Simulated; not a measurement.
# SrZrO3 (model cell, started as cubic perovskite with Zr in the octahedra): following an unstable mode, part 2 of 3

Which phase does SrZrO3 (model cell, started as cubic perovskite with Zr in the octahedra) fall into along its unstable mode, and how much energy does it gain?

DFT LDA, scalar-relativistic, plane waves, PAW; PAW set soft_1.

So far, highest frequency on the path or at a solved wavevector (cm⁻¹): step 2 (response at finite wavevector) 876. Also lowest frequency on the path (cm⁻¹): step 2 -195.

The structure was built from a prototype and need not be the compound's stable phase.

## 4. The mode frozen in, largest atomic shift 0.45 Å

The atoms are moved along the unstable eigenvector, the largest shift by 0.45 Å, with the cell fixed.

The input, input.yaml:

```yaml
crystal:
  lattice:
    - [4.0956561794, 4.0956561794, 0.0]
    - [4.0956561794, 0.0, 4.0956561794]
    - [4.0956561794, 0.0, -4.0956561794]
  atoms:
    - { symbol: Sr, position: [0.0, 0.0, 0.0] }
    - { symbol: Sr, position: [0.0, 0.5, 0.5] }
    - { symbol: Zr, position: [0.5, 0.25, 0.75] }
    - { symbol: Zr, position: [0.5, 0.75, 0.25] }
    - { symbol: O, position: [0.5776915927, 0.0, 0.0] }
    - { symbol: O, position: [0.4223084073, 0.5, 0.5] }
    - { symbol: O, position: [0.0, 0.4223084073, 0.0] }
    - { symbol: O, position: [0.0, 0.0776915927, 0.5] }
    - { symbol: O, position: [0.5776915927, -0.0776915927, 0.5] }
    - { symbol: O, position: [0.4223084073, 0.5776915927, 0.0] }
kpoints:
  mp_grid: { grid: [6, 6, 6] }
hamiltonian:
  xc: lda
  pseudopotentials: { kind: paw, paw: { folder: soft_1 }, xc_functional: pbe }
scf:
  occupations: { method: gaussian, width: 0.02 }
output:
  forces: true
  stress: true
  eigenvalues: true
```

The run is started by

```bash
> dft run input.yaml --threads 4 --pin off --max-ram 16384MiB --backend cpu --events-out ev --progress --plain --runs-dir out
```

Numbers of over 12 decimals in the logs are rounded to 6 here.

Log:

```text
[...]
Crystal: 10 atoms, lattice volume = 137.404 Å³
Basis set: ecut = 420 eV, 2733 PW (Γ)
Bands: 50, of which v1, the nominal top of the filled ones, is band 40 counted from 1 (39 counted from 0)
Symmetry: 12 space group operations
[...]
k-points: 32 of 216
[...]
k-point 0: bands = [... 36 lower, 8.3371, 8.4430, 8.4430, 8.6270, 12.4099, 12.4579, 12.4579, 14.0540, ... 5 higher]
  k-point 1: bands = [... 36 lower, 8.2306, 8.3200, 8.4472, 8.4472, 12.6627, 12.7550, 12.7550, 14.5544, ... 5 higher]
  k-point 2: bands = [... 36 lower, 7.9514, 8.2413, 8.2896, 8.2896, 13.3061, 13.3790, 13.3790, 14.4276, ... 5 higher]
  k-point 31: bands = [... 36 lower, 8.1160, 8.1160, 8.4064, 8.4064, 13.5689, 13.5689, 14.1865, 14.1865, ... 5 higher]
[key lines of the parts left out:]
SCF converged after 8 iterations
Free energy (F): -18394.215098 eV
Fermi energy:    10.536655 eV
P = ⅓ Tr σ = -4.7993 GPa (-47.993 kbar)
```

It took 1.9 s on 4 threads of Intel Xeon 6975P-C (Granite Rapids), shared host; peak memory 0.61 GiB.

This step gave:

```
pressure                         : -4.799 GPa
gap on the k-mesh                : 3.747 eV
energy from the undistorted cell : -49.98 meV/atom
```

The energy, extrapolated to zero smearing, is -49.98 meV/atom against the undistorted cell.

The run ends at a pressure of -4.80 GPa, with forces up to 0.22 eV/Å.

## 5. Energy along the mode, all amplitudes (two of the runs are shown above)

An imaginary frequency means negative curvature, so the energy should fall and then rise again as anharmonic terms take over.

Numbers from this step:

```
depth at the lowest point sampled  : 49.98 meV/atom
largest atomic shift at that point : 0.45 Å
```

Energy from the parent against largest atomic shift:

| largest atomic shift (Å) | energy from the parent (meV/atom) |
| --- | --- |
| 0.000 | 0 |
| 0.040 | -1.06 |
| 0.080 | -4.18 |
| 0.140 | -12.2 |
| 0.220 | -27.1 |
| 0.320 | -45.8 |
| 0.450 | -50.0 |
| 0.600 | 18.3 |

Displacement at unit largest shift by atom:

| atom | x (Å) | y (Å) | z (Å) | size |
| --- | --- | --- | --- | --- |
| Sr1 | 0.000 | 0.000 | 0.000 | 0.000 |
| Sr2 | 0.000 | 0.000 | 0.000 | 0.000 |
| Zr3 | 0.000 | 0.000 | 0.000 | 0.000 |
| Zr4 | 0.000 | 0.000 | 0.000 | 0.000 |
| O5 | 0.707 | 0.707 | 0.000 | 1.000 |
| O6 | -0.707 | -0.707 | 0.000 | 1.000 |
| O7 | -0.707 | 0.000 | -0.707 | 1.000 |
| O8 | 0.707 | 0.000 | 0.707 | 1.000 |
| O9 | 0.000 | 0.707 | -0.707 | 1.000 |
| O10 | 0.000 | -0.707 | 0.707 | 1.000 |

The lowest of the steps tried is at 0.45 Å, 50.0 meV/atom below the parent; the bottom of the well need not coincide with a step.

## 6. Relaxing from the distorted cell

Starting from the lowest point found, all atoms and the cell are let go, so that strain and other modes of the same symmetry can join in.

Changes to input.yaml since step 4:

```diff
@@ -22,3 +22,3 @@
 scf:
-  occupations: { method: gaussian, width: 0.02 }
+  occupations: { method: fixed }
 output:
@@ -27 +27,10 @@
   eigenvalues: true
+  write_density: true
+  write_potential: true
+  elf: true
+  volumetric_format: npy
+relax:
+  adjacent_minimum: "off"
+  f_tol: 0.002
+  max_steps: 120
+  cell: { stress_tol: 0.03 }
```

Log:

```text
[...]
Crystal: 10 atoms, lattice volume = 137.404 Å³
Basis set: ecut = 420 eV, 2733 PW (Γ)
Bands: 50, of which v1, the nominal top of the filled ones, is band 40 counted from 1 (39 counted from 0)
Symmetry: 12 space group operations
[...]
k-points: 32 of 216
[...]
SCF iter   1: F=—  HF=-18395.098345 eV  |F-HF|=—  |Δ(HF+E_count)|=         —  Δρ=5.71e-2  dr2=3.46e0  ethr=3.10e-3  ⟨swp⟩=5.6  Hψ=6633  notcnv=0  defer=230
[...]
SCF iter   8: F=-18394.215098 eV  HF=-18394.215098 eV  |F-HF|=4.26e-10  |Δ(HF+E_count)|=   1.33e-9  Δρ=2.04e-6  dr2=4.72e-9  ethr=1.25e-10  ⟨swp⟩=23.0  Hψ=16273  notcnv=0
SCF 1 converged in 8 iterations: F = -18394.215098 eV  dr2 = 4.72e-9
[...]
relax step   1: F+E_penalty+E_count = -18394.21509785 eV  Δ(F+E_penalty+E_count) = +0.000e0 eV  max|allowed force component| = 1.557e-1 eV/Å  Δτ_max = 0.0000 Å  P = -4.799 GPa  Ω = 137.404 Å³  (8 SCF iters, dr2 threshold 1.00e-7 eV, accepted)
Crystal: 10 atoms, lattice volume = 131.715 Å³
Basis set: ecut = 420 eV, 2619 PW (Γ)
[...]
iter 1 solved again at ethr=3.21e-5 eV; its pass at ethr=3.10e-3 eV (dr2=2.57e-2 eV) is discarded
[...]
SCF iter   6: F=-18394.280857 eV  HF=-18394.280857 eV  |F-HF|=1.02e-8  |Δ(HF+E_count)|=   8.53e-8  Δρ=5.40e-6  dr2=3.62e-8  ethr=1.25e-9  ⟨swp⟩=21.0  Hψ=16056  notcnv=0
SCF 2 converged in 6 iterations: F = -18394.280857 eV  dr2 = 3.62e-8
[...]
relax step   2: F+E_penalty+E_count = -18394.28085699 eV  Δ(F+E_penalty+E_count) = -6.576e-2 eV  max|allowed force component| = 1.550e-2 eV/Å  Δτ_max = 0.0134 Å  P = +2.333 GPa  Ω = 131.715 Å³  energy of the carried Pulay correction = +1.569e-2 eV  (6 SCF iters, dr2 threshold 1.00e-6 eV, accepted)
Crystal: 10 atoms, lattice volume = 133.603 Å³
Basis set: ecut = 420 eV, 2661 PW (Γ)
[...]
SCF iter   5: F=-18394.305392 eV  HF=-18394.305392 eV  |F-HF|=1.50e-8  |Δ(HF+E_count)|=   2.63e-7  Δρ=1.30e-5  dr2=1.67e-7  ethr=1.25e-9  ⟨swp⟩=19.9  Hψ=17347  notcnv=0
SCF 3 converged in 5 iterations: F = -18394.305392 eV  dr2 = 1.67e-7
relax step   3: F+E_penalty+E_count = -18394.30539233 eV  Δ(F+E_penalty+E_count) = -2.454e-2 eV  max|allowed force component| = 3.572e-2 eV/Å  Δτ_max = 0.0063 Å  P = +0.150 GPa  Ω = 133.603 Å³  energy of the carried Pulay correction = +1.041e-2 eV  (5 SCF iters, dr2 threshold 1.00e-6 eV, accepted)
[...]
relax step   4: F+E_penalty+E_count = -18394.30618679 eV  Δ(F+E_penalty+E_count) = -7.945e-4 eV  max|allowed force component| = 2.454e-2 eV/Å  Δτ_max = 0.0031 Å  P = +0.045 GPa  Ω = 133.697 Å³  energy of the carried Pulay correction = +1.015e-2 eV  (4 SCF iters, dr2 threshold 2.29e-7 eV, accepted)
[...]
relax step   5: F+E_penalty+E_count = -18394.30668641 eV  Δ(F+E_penalty+E_count) = -4.996e-4 eV  max|allowed force component| = 2.132e-3 eV/Å  Δτ_max = 0.0068 Å  P = -0.006 GPa  Ω = 133.802 Å³  energy of the carried Pulay correction = +9.854e-3 eV  (6 SCF iters, dr2 threshold 3.77e-8 eV, accepted)
[...]
relax step   6: F+E_penalty+E_count = -18394.30667753 eV  Δ(F+E_penalty+E_count) = +8.874e-6 eV  max|allowed force component| = 6.964e-5 eV/Å  Δτ_max = 0.0007 Å  P = +0.001 GPa  Ω = 133.809 Å³  energy of the carried Pulay correction = +9.836e-3 eV  (6 SCF iters, accepted)
[...]
relax step   7: F+E_penalty+E_count = -18394.29834111 eV  Δ(F+E_penalty+E_count) = +8.336e-3 eV  max|allowed force component| = 1.057e-4 eV/Å  Δτ_max = 0.0000 Å  P = -0.116 GPa  Ω = 133.809 Å³  stress off target by 1.61e-1 GPa  SCF on the basis re-selected at this cell (its energy is not comparable with the rows above)  (5 SCF iters)
[...]
relax step   8: F+E_penalty+E_count = -18394.29863761 eV  Δ(F+E_penalty+E_count) = -2.965e-4 eV  max|allowed force component| = 3.195e-5 eV/Å  Δτ_max = 0.0004 Å  P = -0.002 GPa  Ω = 133.714 Å³  energy of the carried Pulay correction = +2.525e-4 eV  (4 SCF iters, dr2 threshold 6.49e-8 eV, accepted)
[...]
SCF iter   1: F=—  HF=-18394.298288 eV  |F-HF|=—  |Δ(HF+E_count)|=         —  Δρ=9.17e-6  dr2=2.53e-8  ethr=3.28e-7  ⟨swp⟩=4.0  Hψ=11476  notcnv=0  defer=254
eigensolver tolerance schedule: the retry pair's looser diagonalisation over-reported the residual by 10383.23 of it (diagonalisation noise at an unbounded share of the residual, at the tolerance the schedule requests for it); recorded, not acted on — ethr = c·dr2/N_el stays at c = 1.0e-1
[...]
SCF iter   2: F=—  HF=-18394.298290 eV  |F-HF|=—  |Δ(HF+E_count)|=   1.54e-6  Δρ=4.49e-6  dr2=9.08e-9  ethr=3.16e-11  ⟨swp⟩=3.8  Hψ=4203  notcnv=0  defer=251
[...]
SCF iter   5: F=-18394.298290 eV  HF=-18394.298290 eV  |F-HF|=3.64e-12  |Δ(HF+E_count)|=  2.18e-11  Δρ=8.93e-8  dr2=7.58e-12  ethr=1.00e-12  ⟨swp⟩=20.6  Hψ=13001  notcnv=0
SCF 9 converged in 5 iterations: F = -18394.298290 eV  dr2 = 7.58e-12
relax step   9: F+E_penalty+E_count = -18394.29828987 eV  Δ(F+E_penalty+E_count) = +3.477e-4 eV  max|allowed force component| = 1.529e-5 eV/Å  Δτ_max = 0.0000 Å  P = -0.004 GPa  Ω = 133.714 Å³  stress off target by 6.11e-3 GPa  SCF on the basis re-selected at this cell (its energy is not comparable with the rows above)  (5 SCF iters)
[...]
SCF converged after 5 iterations
Free energy (F): -18394.298290 eV
[...]
Internal energy: -18394.298290 eV  (E = F + TS)
E sigma→0 (E₀):  -18394.298290 eV
Fermi energy:    9.058923 eV
[...]
--- Forces (eV/Å), atoms counted from 1 ---
  atom   1  Sr    -0.00000000     0.00000000    -0.00000000
  atom   2  Sr     0.00000000     0.00000000     0.00000000
  atom   3  Zr    -0.00000000     0.00000000     0.00000000
  atom   4  Zr    -0.00000000     0.00000000    -0.00000000
  atom   5  O      0.00001529     0.00001529     0.00000000
  atom   6  O     -0.00001529    -0.00001529    -0.00000000
  atom   7  O     -0.00001529     0.00000000    -0.00001529
  atom   8  O      0.00001529     0.00000000     0.00001529
  atom   9  O      0.00000000     0.00001529    -0.00001529
  atom  10  O     -0.00000000    -0.00001529     0.00001529
  max |Σ_I F_I| component: 9.83e-18 eV/Å
--- Stress (GPa, compression-positive) ---
       -0.004099       0.001007       0.001007
        0.001007      -0.004099      -0.001007
        0.001007      -0.001007      -0.004099
  P = ⅓ Tr σ = -0.0041 GPa (-0.041 kbar)
--- Band table (eV; the first three rows and the last of 32) ---
  k-point 0: bands = [... 36 lower, 8.7502, 8.8671, 8.8671, 9.0589, 12.7907, 12.9234, 12.9234, 14.6389, ... 6 higher]
  k-point 1: bands = [... 36 lower, 8.6590, 8.7562, 8.8526, 8.8526, 13.0713, 13.2345, 13.2345, 15.1422, ... 6 higher]
  k-point 2: bands = [... 36 lower, 8.2876, 8.6553, 8.6566, 8.6566, 13.7860, 13.8809, 13.8809, 14.9395, ... 6 higher]
  k-point 31: bands = [... 36 lower, 8.5201, 8.5201, 8.7805, 8.7805, 14.1092, 14.1092, 14.7888, 14.7888, ... 6 higher]
--- Relaxed structure (7 steps of the walk, 7 accepted, 2 SCFs on fresh bases) ---
  F+E_penalty+E_count = -18394.29828987 eV   max|allowed force component| = 1.529e-5 eV/Å   (the final SCF, on the basis selected at the relaxed cell)
  cell:  # Å, volume = 133.7143 Å³
    - [4.075712, 4.075712, -3.469446951953614e-18]
    - [4.075712, -1.3877787807814457e-17, 4.075712]
    - [4.041749, 0.033963, -4.041749]
  atoms:
    - { symbol: Sr, position: [1.0588800670707958e-19, 0, 0] }
    - { symbol: Sr, position: [-3.5914196963582334e-19, 0.500000, 0.5] }
    - { symbol: Zr, position: [0.5, 0.250000, 0.75] }
    - { symbol: Zr, position: [0.5, 0.750000, 0.250000] }
    - { symbol: O, position: [0.572520, 0, 0] }
    - { symbol: O, position: [0.427480, 0.500000, 0.500000] }
    - { symbol: O, position: [0.0, 0.427480, 0.0] }
    - { symbol: O, position: [6.505213034913027e-19, 0.072520, 0.500000] }
    - { symbol: O, position: [0.572520, -0.072520, 0.5] }
    - { symbol: O, position: [0.427480, 0.572520, 2.220446049250313e-16] }
```

Wall time 16 s (4 threads); peak memory 0.64 GiB.

The steps of the relaxation:

| step | energy less that of the first step (eV) | largest force component (eV/Å) | pressure (GPa) | volume (Å³) |
| --- | --- | --- | --- | --- |
| 1 | 0.0000 | 0.1557 | -4.80 | 137.40 |
| 2 | -0.0658 | 0.0155 | 2.33 | 131.71 |
| 3 | -0.0903 | 0.0357 | 0.15 | 133.60 |
| 4 | -0.0911 | 0.0245 | 0.04 | 133.70 |
| 5 | -0.0916 | 0.0021 | -0.01 | 133.80 |
| 6 | -0.0916 | 0.0001 | 0.00 | 133.81 |
| 7* | -0.0832 | 0.0001 | -0.12 | 133.81 |
| 8 | -0.0835 | 0.0000 | 0.00 | 133.71 |
| 9* | -0.0832 | 0.0000 | 0.00 | 133.71 |

Relaxation steps marked * repeat the geometry before them on a plane-wave basis chosen anew for their cell, so energy and pressure can jump there.

Forces are held to the 12 operations that the run works with; a distortion that breaks them can't arise in this run.

| conventional cell, symmetrised | before | after | change |
| --- | --- | --- | --- |
| a (Å) | 5.792 | 5.764 | -0.5 % |
| b (Å) | 5.792 | 5.764 | -0.5 % |
| c (Å) | 14.188 | 13.942 | -1.7 % |
| volume (Å³/atom) | 13.74 | 13.37 | -2.7 % |

The atoms that moved most (Å, as changes of fractional coordinates times the final cell):

| atom | dx | dy | dz | length |
| --- | --- | --- | --- | --- |
| O5 | -0.021 | -0.021 | 0.000 | 0.030 |
| O9 | 0.000 | -0.021 | 0.021 | 0.030 |
| O8 | -0.021 | 0.000 | -0.021 | 0.030 |
| O10 | 0.000 | 0.021 | -0.021 | 0.030 |
| O7 | 0.021 | 0.000 | 0.021 | 0.030 |
| O6 | 0.021 | 0.021 | 0.000 | 0.030 |

The relaxed structure:

```cif
data_structure
_symmetry_space_group_name_H-M 'P 1'
_symmetry_Int_Tables_number 1
_cell_length_a 5.7639
_cell_length_b 5.7639
_cell_length_c 5.7160
_cell_angle_alpha 90.000
_cell_angle_beta 59.722
_cell_angle_gamma 60.000
_cell_volume 133.71
loop_
_atom_site_label
_atom_site_type_symbol
_atom_site_fract_x
_atom_site_fract_y
_atom_site_fract_z
_atom_site_occupancy
Sr1 Sr 0.00000 0.00000 0.00000 1
Sr2 Sr 0.00000 0.50000 0.50000 1
Zr3 Zr 0.50000 0.25000 0.75000 1
Zr4 Zr 0.50000 0.75000 0.25000 1
O5 O 0.57252 0.00000 0.00000 1
O6 O 0.42748 0.50000 0.50000 1
O7 O 0.00000 0.42748 0.00000 1
O8 O 0.00000 0.07252 0.50000 1
O9 O 0.57252 0.92748 0.50000 1
O10 O 0.42748 0.57252 0.00000 1
```

This step gave:

```yaml
pressure: -0.004099 GPa
gap_on_the_k_mesh: 3.732 eV
volume_per_atom: 13.37 Å³
```

ELF in the ac plane of the conventional cell at fractional y = 0.333, with atoms of Sr and Zr and O within 0.2 Å of it. It is the smooth field of the valence electrons, not physical close to the nuclei.

Ten even steps from '0' (0.03) to '9' (0.81), each cell a mean:
```
0001477630000000
0003899961000232
0003799844663122
0000354258668301
6410000048787347
9720012212442699
9620002210002799
4201110000110246
0368873038997300
2797796278459820
2698895179679710
0146652025775101
6310000000001477
9720012310002799
9720012114664489
4200000058668435
0001466448778300
0003899942442122
0003799961000122
1111245410110000
7885200048997204
9689610399459627
9889510289679517
5763101025775102
```
Columns run along a (5.8 Å), rows up along c (13.9 Å), edges of the conventional cell, whose origin can differ from the input's. Atoms in or near the plane, at fractional coordinates: Sr at (0.67, 0.08), Sr at (0.67, 0.58), Zr at (0.67, 0.83), Zr at (0.67, 0.33), O at (0.09, 0.08), O at (0.24, 0.58).

Electrostatic potential energy in the ac plane of the conventional cell at fractional y = 0.333, with atoms of Sr and Zr and O within 0.2 Å of it. With pseudopotentials it is smooth inside the atoms' cores, unlike the true potential.

Values in eV, 24 rows by 16 columns, each cell a mean:
```
 14  13  12  13  13  12  11  13  13  12  11  11  12  13  14  14
 14  13  12  13   9  -9 -15  -1  12  10   8   9  11  13  14  14
 14  13  13  13  11  -2  -8   1   3 -11 -22 -21  -8   5  12  14
 14  14  14  14  14  14  12   7 -14 -40 -50 -49 -36  -8   8  13
 13  14  14  14  14  14  13   8 -10 -35 -46 -45 -30  -4   8  10
 -4  11  13  13  13  14  14  12   7  -2 -10  -9   0   7  -6 -16
  1  12  13  12  13  14  14  14  13  12  10  11  12  12   1  -8
 14  13  13  13  13  14  14  14  12  10   9   9  11  13  14  14
 14  14  11   5   5  11  14  11   5  -8 -22 -20  -5   6  11  13
 14  13  -8 -29 -30 -11  10   8  -9 -50 -55 -55 -42  -4   8  13
 14  13  -2 -21 -22  -4  11   9  -5 -41 -53 -52 -34  -1   9  13
 14  14  13  11  11  14  14  12   8   1  -7  -6   2   9  12  14
 13  13  13  12  13  14  14  14  13  12  11  11  12  13  13  11
 -4  12  13  12  13  14  14  14  13  10   8   9  11  10  -6 -16
  2  13  13  13  13  14  13  11   3 -11 -22 -21  -8   4  -2  -8
 14  14  14  14  14  14  13   7 -14 -40 -50 -49 -36  -8   8  13
 14  14  14  14  14  13  10   7  -9 -35 -46 -45 -30  -5   9  13
 14  13  13  13  10  -8 -15  -3   6  -2 -10  -9   0   9  12  14
 14  13  12  13  11  -1  -7   4  12  12  10  11  12  14  14  14
 14  13  13  13  14  14  14  14  12  10   9   9  11  13  14  14
 10   4   6  12  14  14  13  11   5  -8 -22 -20  -5   6  12  14
-17 -32 -26  -2  14  14  12   7  -9 -50 -55 -55 -42  -4   9   9
-10 -24 -18   3  14  14  12   8  -5 -41 -53 -52 -34  -1  10  11
 13  11  11  13  14  14  14  12   8   1  -7  -6   2   9  12  14
```
Columns run along a (5.8 Å; values clipped at the 3rd and 97th percentile), rows up along c (13.9 Å), edges of the conventional cell, whose origin can differ from the input's. Atoms in or near the plane, at fractional coordinates: Sr at (0.67, 0.08), Sr at (0.67, 0.58), Zr at (0.67, 0.83), Zr at (0.67, 0.33), O at (0.09, 0.08), O at (0.24, 0.58).

Valence density in the ac plane of the conventional cell at fractional y = 0.333, with atoms of Sr and Zr and O within 0.2 Å of it. It is the smooth field of the valence electrons, not physical close to the nuclei.

Ten even steps from '0' (0.0 e/Å³) to '9' (6.0 e/Å³), each cell a mean:
```
0000000000000000
0000134200000000
0000023101221000
0000000015664100
0000000014653100
2000000000110124
1000000000000012
0000000000000000
0001100001221000
0038930013333100
0026620013332000
0000000000110000
0000000000000000
2000000000000024
1000000001221123
0000000015664100
0000000014653000
0000124200110000
0000022100000000
0000000000000000
0110000001221000
4972000013333101
3751000013332000
0000000000110000
```
Columns run along a (5.8 Å), rows up along c (13.9 Å), edges of the conventional cell, whose origin can differ from the input's. Atoms in or near the plane, at fractional coordinates: Sr at (0.67, 0.08), Sr at (0.67, 0.58), Zr at (0.67, 0.83), Zr at (0.67, 0.33), O at (0.09, 0.08), O at (0.24, 0.58).

The distorted start has space group R-3c; the relaxation ends in R-3c.

## 7. The new phase in its own primitive cell

The relaxed structure is symmetrised, reduced to its primitive cell and relaxed tightly, as its phonons need.

The input, input.yaml:

```yaml
crystal:
  lattice:
    - [2.88196365, 1.6639024891, 4.6474008575]
    - [-2.88196365, 1.6639024891, 4.6474008575]
    - [0.0, -3.3278049782, 4.6474008575]
  atoms:
    - { symbol: Sr, position: [0.75, 0.75, 0.75] }
    - { symbol: Sr, position: [0.25, 0.25, 0.25] }
    - { symbol: Zr, position: [0.5, 0.5, 0.5] }
    - { symbol: Zr, position: [0.0, 0.0, 0.0] }
    - { symbol: O, position: [0.3225200563, 0.75, 0.1774799437] }
    - { symbol: O, position: [0.6774799437, 0.25, 0.8225200563] }
    - { symbol: O, position: [0.1774799437, 0.3225200563, 0.75] }
    - { symbol: O, position: [0.8225200563, 0.6774799437, 0.25] }
    - { symbol: O, position: [0.25, 0.8225200563, 0.6774799437] }
    - { symbol: O, position: [0.75, 0.1774799437, 0.3225200563] }
kpoints:
  mp_grid: { grid: [6, 6, 6] }
hamiltonian:
  xc: lda
  pseudopotentials: { kind: paw, paw: { folder: soft_1 }, xc_functional: pbe }
scf:
  occupations: { method: fixed }
output:
  forces: true
  stress: true
  eigenvalues: true
relax:
  adjacent_minimum: "off"
  f_tol: 0.001
  max_steps: 60
  cell: { stress_tol: 0.01 }
```

Log:

```text
[...]
Crystal: 10 atoms, lattice volume = 133.714 Å³
Basis set: ecut = 420 eV, 2661 PW (Γ)
Bands: 50, of which v1, the nominal top of the filled ones, is band 40 counted from 1 (39 counted from 0)
Symmetry: 12 space group operations
[...]
k-points: 32 of 216
[...]
- { symbol: Zr, position: [0.500000, 0.500000, 0.500000] }
    - { symbol: Zr, position: [0.0, 0.0, 0.0] }
    - { symbol: O, position: [0.322520, 0.750000, 0.177480] }
    - { symbol: O, position: [0.6774799437, 0.250000, 0.8225200563] }
    - { symbol: O, position: [0.177480, 0.322520, 0.750000] }
    - { symbol: O, position: [0.8225200563, 0.6774799437, 0.250000] }
    - { symbol: O, position: [0.250000, 0.822520, 0.677480] }
    - { symbol: O, position: [0.75, 0.177480, 0.322520] }
[key lines of the parts left out:]
SCF converged after 6 iterations
Free energy (F): -18394.298290 eV
Fermi energy:    9.058923 eV
P = ⅓ Tr σ = -0.0041 GPa (-0.041 kbar)
```

It took 3.9 s on 4 threads; peak memory 0.62 GiB; 14 s of CPU time.

Little changed from the start: no atom moved by 0.005 Å and no cell edge by 0.1 %.

Numbers from this step:

```yaml
pressure: -0.004101 GPa
direct_gap_on_mesh: 3.732 eV
```

The largest force component left is 0.021 meV/Å and the pressure is -0.004 GPa, within the tolerances set. The cell now holds 13.37 Å³/atom.

[end of part 2 of 3]

[Logs are printed without paths, hosts, clocks, repeated set-up lines and the standing remarks that a program may print on its own settings, such as how far it seeks lower states.]

[Hosts, paths, dates, database ids (printed as entryN), source tags and the programs' standing remarks are cut or masked in the printed files.]
